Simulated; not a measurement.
# Phonons of ZrZnIn in the AlB2 type

The plan: relax ZrZnIn in the AlB2 type, check its phonons, and, if the lattice is stable, compute its Eliashberg function and ρ(T).

Calculated with an electronic-structure code; DFT PBE, scalar-relativistic, plane waves, PAW; PAW set soft_1.

The structure was built from a prototype and need not be the compound's stable phase.

## 1. Set-up

The structure is hexagonal, space group P-6m2 (No. 187). Conventional cell: a = 4.139 Å, b = 4.139 Å, c = 4.346 Å, α = 90.00°, β = 90.00°, γ = 120.00°. Nearest to Zr lie 6 In at 3.23 Å and 6 Zn at 3.23 Å. In has 3 Zn at 2.39 Å and 6 Zr at 3.23 Å nearest. Nearest to Zn lie 3 In at 2.39 Å and 6 Zr at 3.23 Å. Farther neighbours are not listed.

Coordinates:

```cif
data_structure
_symmetry_space_group_name_H-M 'P 1'
_symmetry_Int_Tables_number 1
_cell_length_a 4.1389
_cell_length_b 4.1389
_cell_length_c 4.3458
_cell_angle_alpha 90.000
_cell_angle_beta 90.000
_cell_angle_gamma 120.000
_cell_volume 64.47
loop_
_atom_site_label
_atom_site_type_symbol
_atom_site_fract_x
_atom_site_fract_y
_atom_site_fract_z
_atom_site_occupancy
Zr1 Zr 0.00000 0.00000 0.00000 1
In2 In 0.33333 0.66667 0.50000 1
Zn3 Zn 0.66667 0.33333 0.50000 1
```

## 2. Relaxation

Lattice constant and positions set the bands and the force constants, so the cell is relaxed first.

input.yaml reads:

```yaml
crystal:
  lattice:
    - [4.13886, 0.0, 0.0]
    - [-2.06943, 3.58436, 0.0]
    - [0.0, 0.0, 4.3458]
  atoms:
    - { symbol: Zr, position: [0.0, 0.0, 0.0] }
    - { symbol: In, position: [0.33333333, 0.66666667, 0.5] }
    - { symbol: Zn, position: [0.66666667, 0.33333333, 0.5] }
kpoints:
  mp_grid: { grid: [9, 9, 8] }
hamiltonian:
  xc: pbe
  pseudopotentials: { kind: paw, paw: { folder: soft_1 } }
scf:
  occupations: { method: gaussian, width: 0.1 }
output:
  forces: true
  stress: true
  eigenvalues: true
relax:
  adjacent_minimum: "off"
  f_tol: 0.005
  max_steps: 80
  cell: { stress_tol: 0.05 }
```

Started as:

```bash
$ dft run input.yaml --threads 4 --pin off --max-ram 12288MiB --backend cpu --events-out ev --progress --plain --runs-dir out
```

Numbers of over 12 decimals in the logs are rounded to 6 here.

What it wrote:

```text
Engine: dft, aarch64-unknown-linux-gnu
Pseudopotentials: kind: paw
Pseudopotential: Zr, paw, valence charge 12, recommended cutoff 420 eV (normal), soft_1/Zr.paw
Pseudopotential: In, paw, valence charge 13, recommended cutoff 420 eV (normal), soft_1/In.paw
Pseudopotential: Zn, paw, valence charge 12, recommended cutoff 420 eV (normal), soft_1/Zn.paw
Functional definition: PBE
  parameter kappa = 0.804
  parameter beta = 0.066725
  exchange = pbe_x(kappa = kappa, mu = beta*pi^2/3)
  correlation = pbe_c(beta = beta)
Crystal: 3 atoms, lattice volume = 64.471 Å³
Basis set: ecut = 420 eV, 1203 PW (Γ), exchange–correlation on 60×60×60 points (8 copies of the dense FFT grid, shifted against one another)
Bands: 23, of which v1, the nominal top of the filled ones, is band 19 counted from 1 (18 counted from 0)
Symmetry: 12 space group operations
Space group: P-6m2 (ITA 187), of the structure as read, at distance tolerance 4.0e-5 Å
k-points: 60 of 648 (time reversal used)
Non-local potential: Zr, projectors of the file, l = 0: 3, l = 1: 2, l = 2: 2, l = 3: 1
Non-local potential: In, projectors of the file, l = 0: 2, l = 1: 2, l = 2: 2, l = 3: 1
Non-local potential: Zn, projectors of the file, l = 0: 2, l = 1: 2, l = 2: 3, l = 3: 1
PAW form: soft (Blöchl's): semilocal exchange-correlation on the pseudo side does not see the compensation charge
PAW one-centre angular grid: Zr, 590 points (default); XC on 64 Gauss nodes
PAW one-centre angular grid: In, 590 points (default); XC on 64 Gauss nodes
PAW one-centre angular grid: Zn, 590 points (default); XC on 64 Gauss nodes
Initial density: superposition of atomic densities (chi_scale 0.1, normalization cell, long waves kept (reshape's long-wave potential 0.00 eV rms))
Initial wavefunctions: pseudopotential atomic-orbital guess
Functional: x = pbe(κ = 0.804, μ = 0.219515), c = pbe(β = 0.066725)
SCF iter   1: F=—  HF=-13101.084128 eV  |F-HF|=—  |Δ(HF+E_count)|=         —  Δρ=6.10e-2  dr2=2.49e0  ethr=3.10e-3  ⟨swp⟩=5.5  Hψ=6882  notcnv=0
preconditioner: auto → Kerker (q_TF=auto, 2.487 Å⁻¹)  [metal: Δε(μ)=0.039 eV  Ē_g=9.235 eV  σ=0.100 eV  W_gap=0.21  n_scr=20 (ndim 8)  ℏωp=24.9 eV  f_vac=0.000  D(μ)=2.08/eV (n_scr^D=20)]
SCF iter   2: F=—  HF=-13100.557750 eV  |F-HF|=—  |Δ(HF+E_count)|=   5.26e-1  Δρ=2.55e-2  dr2=2.58e-1  ethr=3.10e-3  ⟨swp⟩=2.2  Hψ=2954  notcnv=0  defer=8
SCF iter   3: F=—  HF=-13100.472063 eV  |F-HF|=—  |Δ(HF+E_count)|=   8.57e-2  Δρ=1.39e-2  dr2=1.43e-1  ethr=6.98e-4  ⟨swp⟩=2.0  Hψ=2679  notcnv=0  defer=9
SCF iter   4: F=—  HF=-13100.456411 eV  |F-HF|=—  |Δ(HF+E_count)|=   1.57e-2  Δρ=6.66e-3  dr2=2.01e-2  ethr=3.86e-4  ⟨swp⟩=2.0  Hψ=2178  notcnv=0  defer=9
SCF iter   5: F=—  HF=-13100.458543 eV  |F-HF|=—  |Δ(HF+E_count)|=   2.13e-3  Δρ=2.47e-3  dr2=2.29e-3  ethr=5.43e-5  ⟨swp⟩=2.1  Hψ=2474  notcnv=0  defer=9
SCF iter   6: F=—  HF=-13100.458099 eV  |F-HF|=—  |Δ(HF+E_count)|=   4.44e-4  Δρ=3.24e-4  dr2=7.11e-5  ethr=6.19e-6  ⟨swp⟩=2.0  Hψ=1893  notcnv=0  defer=9
SCF iter   7: F=—  HF=-13100.458122 eV  |F-HF|=—  |Δ(HF+E_count)|=   2.35e-5  Δρ=1.13e-4  dr2=1.12e-5  ethr=1.92e-7  ⟨swp⟩=2.0  Hψ=1952  notcnv=0  defer=9
SCF iter   8: F=—  HF=-13100.458120 eV  |F-HF|=—  |Δ(HF+E_count)|=   1.98e-6  Δρ=2.70e-5  dr2=6.78e-7  ethr=3.02e-8  ⟨swp⟩=2.1  Hψ=1830  notcnv=0  defer=9
SCF iter   9: F=-13100.458120 eV  HF=-13100.458120 eV  |F-HF|=3.72e-8  |Δ(HF+E_count)|=   9.42e-8  Δρ=7.97e-6  dr2=6.47e-8  ethr=2.70e-10  ⟨swp⟩=6.7  Hψ=6551  notcnv=0
SCF 1 converged in 9 iterations: F = -13100.458120 eV  dr2 = 6.47e-8
  greatest PAW one-centre occupation: 0.996 electrons in one spin orbital (limit 2), on the Zr atom at site 0 (counted from 0), in its partial waves of l = 0
relax step   1: F+E_penalty+E_count = -13100.45811994 eV  Δ(F+E_penalty+E_count) = +0.000e0 eV  max|allowed force component| = 1.115e-16 eV/Å  Δτ_max = 0.0000 Å  P = +1.614 GPa  Ω = 64.471 Å³  (9 SCF iters, dr2 threshold 1.00e-7 eV, accepted)
Crystal: 3 atoms, lattice volume = 63.917 Å³
Basis set: ecut = 420 eV, 1219 PW (Γ), exchange–correlation on 60×60×60 points (8 copies of the dense FFT grid, shifted against one another)
Initial density: handed on by an earlier stage of this run
Initial wavefunctions: those handed on with the density
iter 1 solved again at ethr=3.48e-5 eV; its pass at ethr=3.10e-3 eV (dr2=1.29e-2 eV) is discarded
SCF iter   1: F=—  HF=-13100.811617 eV  |F-HF|=—  |Δ(HF+E_count)|=         —  Δρ=3.49e-3  dr2=1.31e-2  ethr=3.48e-5  ⟨swp⟩=1.4  Hψ=8979  notcnv=0
preconditioner: auto → Kerker (q_TF=auto, 2.491 Å⁻¹)  [metal: Δε(μ)=0.045 eV  Ē_g=10.467 eV  σ=0.100 eV  W_gap=0.25  n_scr=20 (ndim 8)  ℏωp=25.0 eV  f_vac=0.000  D(μ)=1.52/eV (n_scr^D=8)]
SCF iter   2: F=—  HF=-13100.809464 eV  |F-HF|=—  |Δ(HF+E_count)|=   2.15e-3  Δρ=1.97e-3  dr2=3.85e-3  ethr=3.48e-5  ⟨swp⟩=1.6  Hψ=1436  notcnv=0
SCF iter   3: F=—  HF=-13100.808723 eV  |F-HF|=—  |Δ(HF+E_count)|=   7.41e-4  Δρ=8.83e-4  dr2=4.50e-4  ethr=1.04e-5  ⟨swp⟩=2.0  Hψ=1933  notcnv=0
SCF iter   4: F=—  HF=-13100.808580 eV  |F-HF|=—  |Δ(HF+E_count)|=   1.43e-4  Δρ=5.70e-4  dr2=1.28e-4  ethr=1.22e-6  ⟨swp⟩=2.0  Hψ=1943  notcnv=0
SCF iter   5: F=—  HF=-13100.808550 eV  |F-HF|=—  |Δ(HF+E_count)|=   2.98e-5  Δρ=2.18e-4  dr2=2.13e-5  ethr=3.46e-7  ⟨swp⟩=2.0  Hψ=1726  notcnv=0
SCF iter   6: F=—  HF=-13100.808545 eV  |F-HF|=—  |Δ(HF+E_count)|=   5.06e-6  Δρ=2.57e-5  dr2=6.29e-7  ethr=5.75e-8  ⟨swp⟩=2.0  Hψ=1894  notcnv=0
SCF iter   7: F=-13100.808545 eV  HF=-13100.808545 eV  |F-HF|=6.94e-8  |Δ(HF+E_count)|=   4.24e-9  Δρ=1.69e-5  dr2=1.47e-7  ethr=8.11e-10  ⟨swp⟩=6.6  Hψ=6684  notcnv=0
SCF 2 converged in 7 iterations: F = -13100.808545 eV  dr2 = 1.47e-7
relax step   2: F+E_penalty+E_count = -13100.80854506 eV  Δ(F+E_penalty+E_count) = -3.504e-1 eV  max|allowed force component| = 1.484e-16 eV/Å  Δτ_max = 0.0000 Å  P = +0.102 GPa  Ω = 63.917 Å³  energy of the carried Pulay correction = +9.884e-5 eV  (7 SCF iters, dr2 threshold 3.00e-7 eV, accepted)
Crystal: 3 atoms, lattice volume = 62.429 Å³
Basis set: ecut = 420 eV, 1207 PW (Γ), exchange–correlation on 60×60×60 points (8 copies of the dense FFT grid, shifted against one another)
iter 1 solved again at ethr=8.02e-5 eV; its pass at ethr=3.10e-3 eV (dr2=2.97e-2 eV) is discarded
SCF iter   1: F=—  HF=-13101.061072 eV  |F-HF|=—  |Δ(HF+E_count)|=         —  Δρ=4.91e-3  dr2=2.99e-2  ethr=8.02e-5  ⟨swp⟩=1.1  Hψ=9274  notcnv=0
preconditioner: auto → Kerker (q_TF=auto, 2.500 Å⁻¹)  [metal: Δε(μ)=0.043 eV  Ē_g=13.823 eV  σ=0.100 eV  W_gap=0.23  n_scr=20 (ndim 8)  ℏωp=27.8 eV  f_vac=0.000  D(μ)=1.77/eV (n_scr^D=8)]
SCF iter   2: F=—  HF=-13101.056071 eV  |F-HF|=—  |Δ(HF+E_count)|=   5.00e-3  Δρ=2.83e-3  dr2=8.68e-3  ethr=8.02e-5  ⟨swp⟩=1.7  Hψ=1443  notcnv=0
SCF iter   3: F=—  HF=-13101.055054 eV  |F-HF|=—  |Δ(HF+E_count)|=   1.02e-3  Δρ=2.32e-3  dr2=2.31e-3  ethr=2.35e-5  ⟨swp⟩=2.0  Hψ=1942  notcnv=0
SCF iter   4: F=—  HF=-13101.053917 eV  |F-HF|=—  |Δ(HF+E_count)|=   1.14e-3  Δρ=6.57e-4  dr2=2.70e-4  ethr=6.26e-6  ⟨swp⟩=2.5  Hψ=2074  notcnv=0
SCF iter   5: F=—  HF=-13101.053893 eV  |F-HF|=—  |Δ(HF+E_count)|=   2.39e-5  Δρ=3.57e-4  dr2=5.09e-5  ethr=7.31e-7  ⟨swp⟩=2.4  Hψ=2578  notcnv=0  defer=1
SCF iter   6: F=—  HF=-13101.053877 eV  |F-HF|=—  |Δ(HF+E_count)|=   1.63e-5  Δρ=7.13e-5  dr2=1.81e-6  ethr=1.38e-7  ⟨swp⟩=2.4  Hψ=2043  notcnv=0  defer=1
SCF iter   7: F=-13101.053877 eV  HF=-13101.053878 eV  |F-HF|=1.53e-7  |Δ(HF+E_count)|=   6.94e-7  Δρ=2.00e-5  dr2=2.54e-7  ethr=8.11e-10  ⟨swp⟩=7.8  Hψ=7565  notcnv=0
SCF 3 converged in 7 iterations: F = -13101.053877 eV  dr2 = 2.54e-7
relax step   3: F+E_penalty+E_count = -13101.05387742 eV  Δ(F+E_penalty+E_count) = -2.453e-1 eV  max|allowed force component| = 7.710e-19 eV/Å  Δτ_max = 0.0000 Å  P = +0.302 GPa  Ω = 62.429 Å³  energy of the carried Pulay correction = +4.475e-4 eV  (7 SCF iters, dr2 threshold 3.00e-7 eV, accepted)
[...]
relax step   4: F+E_penalty+E_count = -13101.27832674 eV  Δ(F+E_penalty+E_count) = -2.244e-1 eV  max|allowed force component| = 9.714e-17 eV/Å  Δτ_max = 0.0000 Å  P = +0.158 GPa  Ω = 61.271 Å³  energy of the carried Pulay correction = +7.215e-4 eV  (7 SCF iters, dr2 threshold 3.00e-7 eV, accepted)
[...]
relax step   5: F+E_penalty+E_count = -13101.48215918 eV  Δ(F+E_penalty+E_count) = -2.038e-1 eV  max|allowed force component| = 1.700e-16 eV/Å  Δτ_max = 0.0000 Å  P = +0.836 GPa  Ω = 59.818 Å³  energy of the carried Pulay correction = +1.090e-3 eV  (8 SCF iters, dr2 threshold 3.00e-7 eV, accepted)
[...]
relax step   6: F+E_penalty+E_count = -13101.57391777 eV  Δ(F+E_penalty+E_count) = -9.176e-2 eV  max|allowed force component| = 2.240e-16 eV/Å  Δτ_max = 0.0000 Å  P = +0.812 GPa  Ω = 59.131 Å³  energy of the carried Pulay correction = +1.246e-3 eV  (8 SCF iters, dr2 threshold 3.00e-7 eV, accepted)
[...]
relax step   7: F+E_penalty+E_count = -13101.57482983 eV  Δ(F+E_penalty+E_count) = -9.121e-4 eV  max|allowed force component| = 2.078e-16 eV/Å  Δτ_max = 0.0000 Å  P = -0.395 GPa  Ω = 59.879 Å³  energy of the carried Pulay correction = +1.032e-3 eV  (6 SCF iters, dr2 threshold 3.00e-7 eV, accepted)
[...]
relax step   8: F+E_penalty+E_count = -13101.57522223 eV  Δ(F+E_penalty+E_count) = -3.924e-4 eV  max|allowed force component| = 2.339e-16 eV/Å  Δτ_max = 0.0000 Å  P = -0.010 GPa  Ω = 59.643 Å³  energy of the carried Pulay correction = +1.100e-3 eV  (5 SCF iters, dr2 threshold 3.00e-7 eV, accepted)
Basis set: ecut = 420 eV, 1169 PW (Γ), exchange–correlation on 64×64×48 points (8 copies of the dense FFT grid, shifted against one another)
Initial wavefunctions: pseudopotential atomic-orbital guess (no wavefunctions were taken with the density)
iter 1 solved again at ethr=1.68e-7 eV; its pass at ethr=3.10e-3 eV (dr2=6.22e-5 eV) is discarded
SCF iter   1: F=—  HF=-13101.573433 eV  |F-HF|=—  |Δ(HF+E_count)|=         —  Δρ=1.46e-3  dr2=3.63e-5  ethr=1.68e-7  ⟨swp⟩=2.8  Hψ=10132  notcnv=0
preconditioner: auto → Kerker (q_TF=auto, 2.520 Å⁻¹)  [metal: Δε(μ)=0.011 eV  Ē_g=13.985 eV  σ=0.100 eV  W_gap=0.06  n_scr=20 (ndim 8)  ℏωp=28.4 eV  f_vac=0.000  D(μ)=1.95/eV (n_scr^D=8)]
SCF iter   2: F=—  HF=-13101.575403 eV  |F-HF|=—  |Δ(HF+E_count)|=   1.97e-3  Δρ=7.84e-4  dr2=2.81e-5  ethr=9.82e-8  ⟨swp⟩=2.0  Hψ=1732  notcnv=0
SCF iter   3: F=—  HF=-13101.576011 eV  |F-HF|=—  |Δ(HF+E_count)|=   6.08e-4  Δρ=2.23e-4  dr2=8.78e-7  ethr=7.59e-8  ⟨swp⟩=2.0  Hψ=1722  notcnv=0
SCF iter   4: F=—  HF=-13101.576068 eV  |F-HF|=—  |Δ(HF+E_count)|=   5.64e-5  Δρ=2.08e-5  dr2=3.18e-8  ethr=2.37e-9  ⟨swp⟩=2.0  Hψ=1949  notcnv=0
SCF iter   5: F=—  HF=-13101.576068 eV  |F-HF|=—  |Δ(HF+E_count)|=   4.95e-7  Δρ=1.11e-5  dr2=2.27e-8  ethr=8.61e-11  ⟨swp⟩=2.0  Hψ=1951  notcnv=0
SCF iter   6: F=—  HF=-13101.576068 eV  |F-HF|=—  |Δ(HF+E_count)|=   4.65e-8  Δρ=1.09e-6  dr2=5.03e-10  ethr=6.13e-11  ⟨swp⟩=2.0  Hψ=1854  notcnv=0
SCF iter   7: F=—  HF=-13101.576068 eV  |F-HF|=—  |Δ(HF+E_count)|=  2.18e-11  Δρ=1.96e-7  dr2=4.19e-11  ethr=1.36e-12  ⟨swp⟩=2.0  Hψ=2226  notcnv=0
SCF iter   8: F=-13101.576068 eV  HF=-13101.576068 eV  |F-HF|=1.82e-12  |Δ(HF+E_count)|=  1.09e-11  Δρ=5.50e-8  dr2=2.55e-12  ethr=1.00e-12  ⟨swp⟩=5.8  Hψ=5918  notcnv=0
SCF 9 converged in 8 iterations: F = -13101.576068 eV  dr2 = 2.55e-12
relax step   9: F+E_penalty+E_count = -13101.57606821 eV  Δ(F+E_penalty+E_count) = -8.460e-4 eV  max|allowed force component| = 2.339e-16 eV/Å  Δτ_max = 0.0000 Å  P = +0.023 GPa  Ω = 59.643 Å³  stress off target by 4.05e-2 GPa  SCF on the basis re-selected at this cell (its energy is not comparable with the rows above)  (8 SCF iters)
basis re-selected at this cell: Δ(F+E_penalty+E_count) = -8.460e-4 eV, ΔP = +0.033 GPa vs the last step (what re-selecting the basis moved, of the pressure what is left beyond the Pulay correction that the steps carried, after the strain that the cell walked since its last selection, with what the two solves' SCF thresholds leave and, on support functions, any second-order correction that the steps lacked; it is no measure of the basis error at this ecutwfc). The dense FFT grid was sized anew with the basis: this SCF ran on 32×32×24 points, the steps before it on 30×30×30, so part of this shift can come from that change (see relax.cell in the input reference). [rest of the remark cut]
SCF converged after 8 iterations
Free energy (F): -13101.576068 eV
Harris-Foulkes:  -13101.576068 eV  (|F-HF|=1.82e-12)
Internal energy: -13101.566333 eV  (E = F + TS)
E sigma→0 (E₀):  -13101.571201 eV
Entropy (-TS):   -0.009735 eV (-3.245 meV/atom)
Fermi energy:    12.848969 eV
--- Per-component energies (eV) ---
  E_band       = -29.424783
  E_kinetic    = 683.732325
  E_local      = -3338.698495  (includes V_loc(G=0)·N_el)
  E_nonlocal   = 1216.842449
  E_hartree    = 1261.233425
  E_xc         = -377.414379
  E_vxc        = -325.152965  (∫ρ·V_xc dr)
  E_paw        = -9068.852011  (= ΣΔE_a)
  E_vpaw       = -788.614816  (= ΣTr[D̂ρ^β])
  E_aug_tail   = -0.000122  (compensation charges beyond the density's cutoff)
  E_ewald      = -3478.409526
  E_smearing   = -0.009735  (= −TS)
  E_closure    = -0.000000  (closes the sum)
  Σ components = -13101.576068   (vs F -13101.576068, Δ=0.00e0)
--- Forces (eV/Å), atoms counted from 1 ---
  atom   1  Zr     0.00000000     0.00000000    -0.00000000
  atom   2  In    -0.00000000     0.00000000    -0.00000000
  atom   3  Zn     0.00000000     0.00000000     0.00000000
  max |Σ_I F_I| component: 8.21e-17 eV/Å
--- Stress (GPa, compression-positive) ---
        0.040462       0.000000       0.000000
       -0.000000       0.040462       0.000000
        0.000000       0.000000      -0.011950
  P = ⅓ Tr σ = 0.0230 GPa (0.230 kbar)
--- Band table (eV; the first three rows and the last of 60) ---
  k-point 0: bands = [... 15 lower, 10.8961, 10.8961, 11.9538, 13.6506, 15.3130, 15.3130, 16.1094, 16.1094]
  k-point 1: bands = [... 15 lower, 11.1312, 11.1312, 12.1316, 13.8276, 14.2983, 14.2983, 16.0343, 17.3108]
  k-point 2: bands = [... 15 lower, 11.6582, 11.8006, 11.8006, 13.2655, 13.2655, 14.3769, 15.1949, 17.4000]
  k-point 59: bands = [... 15 lower, 8.5538, 10.7512, 11.6099, 11.6486, 14.4226, 15.7223, 15.7456, 15.8010]
--- Relaxed structure (8 steps of the walk, 8 accepted, 1 SCFs on fresh bases) ---
  F+E_penalty+E_count = -13101.57606821 eV   max|allowed force component| = 2.339e-16 eV/Å   (the final SCF, on the basis selected at the relaxed cell)
  cell:  # Å, volume = 59.6425 Å³
    - [4.565471, 4.7363189475794625e-17, 0]
    - [-2.282735, 3.953814, 0]
    - [0, 0, 3.304109]
  atoms:
    - { symbol: Zr, position: [0, 0, 0.0] }
    - { symbol: In, position: [0.333333, 0.666667, 0.5] }
    - { symbol: Zn, position: [0.666667, 0.333333, 0.5] }
```

Elapsed: 27 s, on 4 threads of Arm Neoverse V1, shared host; peak memory 0.45 GiB; 1.7 min of CPU time.

Step by step:

```csv
step,energy less that of the first step (eV),largest force component (eV/Å),pressure (GPa),volume (Å³)
1,0.0000,0.0000,1.61,64.47
2,-0.3504,0.0000,0.10,63.92
3,-0.5958,0.0000,0.30,62.43
4,-0.8202,0.0000,0.16,61.27
5,-1.0240,0.0000,0.84,59.82
6,-1.1158,0.0000,0.81,59.13
7,-1.1167,0.0000,-0.40,59.88
8,-1.1171,0.0000,-0.01,59.64
9*,-1.1179,0.0000,0.02,59.64
```

Relaxation steps marked * repeat the geometry before them on a plane-wave basis chosen anew for their cell, so energy and pressure can jump there.

Forces are held to the 12 operations that the run works with; a distortion that breaks them can't arise in this run.

```csv
cell as run,before,after,change
a (Å),4.139,4.565,+10.3 %
b (Å),4.139,4.565,+10.3 %
c (Å),4.346,3.304,-24.0 %
volume (Å³/atom),21.49,19.88,-7.5 %
```

Final coordinates:

```
Zr In Zn
1.0
     4.56547    0.00000    0.00000
    -2.28274    3.95381    0.00000
     0.00000    0.00000    3.30411
Zr In Zn
1 1 1
Direct
  0.00000 0.00000 0.00000
  0.33333 0.66667 0.50000
  0.66667 0.33333 0.50000
```

This step gave:

* pressure: 0.02299 GPa
* volume per atom: 19.88 Å³/atom
* metallic on mesh: yes
* gap on the k-mesh: 0 eV

The largest force is now zero by symmetry and the largest stress component 0.040 GPa.

## 3. Relaxing tightly for phonons

No force is left; the cell is relaxed once more with another smearing and tight thresholds.

input.yaml, the sections that differ from step 2:

```yaml
crystal:
  lattice:
    - [4.5654708958, 0.0, 0.0]
    - [-2.2827354479, 3.953813776, 0.0]
    - [0.0, 0.0, 3.3041085272]
  atoms:
    - { symbol: Zr, position: [0.0, 0.0, 0.0] }
    - { symbol: In, position: [0.3333333333, 0.6666666667, 0.5] }
    - { symbol: Zn, position: [0.6666666667, 0.3333333333, 0.5] }
scf:
  occupations: { method: methfessel_paxton, width: 0.2 }
relax:
  adjacent_minimum: "off"
  f_tol: 0.001
  max_steps: 60
  cell: { stress_tol: 0.01 }
# kpoints, hamiltonian, output: as in step 2
```

What it wrote:

```text
[the first part of the log is left out]
  E_vxc        = -325.143127  (∫ρ·V_xc dr)
  E_paw        = -9068.854633  (= ΣΔE_a)
  E_vpaw       = -788.617347  (= ΣTr[D̂ρ^β])
  E_aug_tail   = -0.000121  (compensation charges beyond the density's cutoff)
  E_ewald      = -3478.414781
  E_smearing   = -0.005249  (= −TS)
  E_closure    = 0.000000  (closes the sum)
  Σ components = -13101.573466   (vs F -13101.573466, Δ=0.00e0)
[...]
--- Stress (GPa, compression-positive) ---
       -0.000095       0.000000       0.000000
        0.000000      -0.000095       0.000000
        0.000000       0.000000       0.000051
  P = ⅓ Tr σ = -0.0000 GPa (-0.000 kbar)
--- Band table (eV; the first three rows and the last of 60) ---
[...]
--- Relaxed structure (4 steps of the walk, 4 accepted, 1 SCFs on fresh bases) ---
[...]
cell:  # Å, volume = 59.6527 Å³
    - [4.567313, 0, 0.0]
    - [-2.283656, 3.955409, 0.0]
    - [0.0, 0.0, 3.302006]
  atoms:
    - { symbol: Zr, position: [0, 0, 0.0] }
    - { symbol: In, position: [0.333333, 0.666667, 0.500000] }
    - { symbol: Zn, position: [0.666667, 0.333333, 0.500000] }
```

Elapsed: 13 s, on 4 threads; peak memory 0.43 GiB; 50 s of CPU time.

Little changed from the start: no atom moved by 0.005 Å and no cell edge by 0.1 %.

This step gave:

| Quantity | Value |
| --- | --- |
| pressure | -4.66e-5 GPa |

The largest force is now zero by symmetry and the largest stress component 9.5e-5 GPa, small enough for phonons.

(Part 1 of 2 ends here.)

[Logs are printed without paths, hosts, clocks, repeated set-up lines and the standing remarks that a program may print on its own settings, such as how far it seeks lower states.]

[Hosts, paths, dates, database ids (printed as entryN), source tags and the programs' standing remarks are cut or masked in the printed files.]
